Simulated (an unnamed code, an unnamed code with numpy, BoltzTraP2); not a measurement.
## YRhN2 (invented, alpha-NaFeO2 type): Seebeck coefficient, 300 K against p-type doping, fitted and tested on a withheld row

System: YRhN2 (invented, alpha-NaFeO2 type), 1 Y, 1 Rh and 2 N in the cell, space group R-3m. Cell as run: a = 5.050, b = 5.050, c = 5.050 Å, angles 38.5, 38.5, 38.5°, 4 atoms. From the study “Carriers in YRhN2 (invented, alpha-NaFeO2 type)”.

Method: DFT PBEsol, scalar-relativistic, plane waves, PAW (unnamed code). Settings shared by all rows: cutoff 420 eV. A second conduction valley lies only 0.012 eV higher, about kT at 300 K or less and within the error of the functional, so it shares the electrons and the place of the minimum is not settled. Semilocal functionals usually give gaps that are too small, and light masses that are too light along with them. Spin–orbit coupling is left out, which can shift and split bands of the heavier elements. The structure was built on a prototype and is not known to exist; its stability against other structures was not tested.

Boltzmann transport in rigid bands with a constant relaxation time, without phonon drag. Mean of the diagonal.

Results; the value marked ? is withheld:

```tsv
p-type doping (cm⁻³)	Seebeck coefficient, 300 K (μV/K)
1.000e17	813.3
1.000e18	?
3.000e18	520.6
1.000e19	417.9
3.000e19	326.0
1.000e20	231.4
3.000e20	158.3
1.000e21	101.7
```

**Question.** Choose a law, fit it, and give the withheld Seebeck coefficient, 300 K (p-type doping = 1.000e18 cm⁻³).

**Law.** For a non-degenerate semiconductor the Seebeck coefficient moves by (k/e) ln 10 = 198 μV/K for each decade of carriers, a straight line in log10 n. Only rows with |S| over 200 μV/K (a picked bound, near the onset of degeneracy) and past any maximum of |S| are used. In symbols, S = c0 + c1 log10 n, with Seebeck coefficient, 300 K in μV/K.

**Fit.** Least squares on 5 rows: the means are 18.7908 for log10 n and 461.84 for the value; the sums about the means are Sxx = 5.28223 and Sxy = -1028.89. So c1 = Sxy/Sxx = -194.783 and c0 = 461.84 − c1 × 18.7908 = 4121.96.

```tsv
p-type doping (cm⁻³)	log10 n	computed	fit	computed − fit
1.000e17	17	813.3	810.65	2.65
3.000e18	18.477	520.6	522.95	-2.35
1.000e19	19	417.9	421.08	-3.18
3.000e19	19.477	326.0	328.17	-2.17
1.000e20	20	231.4	226.30	5.10
```

The slope is -195 μV/K a decade, 98 % of the non-degenerate 198.

**Prediction.** At p-type doping = 1.000e18 cm⁻³, log10 n = 18, so the law predicts 615.87 μV/K. The computed value is 615.0 μV/K, 0.87 below the prediction (0.1 % of it). The row lies between fitted rows, so this is an interpolation. The miss is smaller than the rms residual of the fit, 3.27.

Measured cost of this study's runs, whether or not they are used above (unnamed code, PBEsol, YRhN2, 4 atoms, cutoff 420 eV), all on 2 threads of Intel Xeon Platinum 8375C at 2.90GHz (Ice Lake), shared host:

| run | k-mesh | dense mesh | runs | wall time |
| --- | --- | --- | --- | --- |
| SCF | 6×6×6 | – | 1 | 0.96 s |
| cell relaxation | 9×9×9 | – | 3 | 4.9 to 17 s each |
| SCF, dense-mesh levels and bands, from a saved state | 9×9×9 | 18×18×18 | 1 | 10 s |
| SCF and states at listed k-points, from a saved state | 9×9×9 | – | 3 | 3.6 to 6.2 s each |

[Launcher and loader lines and one remark on files are left out of these logs.]

[Logs are printed without paths, hosts, clocks, repeated set-up lines and the standing remarks that a program may print on its own settings, such as how far it seeks lower states.]

[Hosts, paths, dates, database ids (printed as entryN), source tags and the programs' standing remarks are cut or masked in the printed files.]
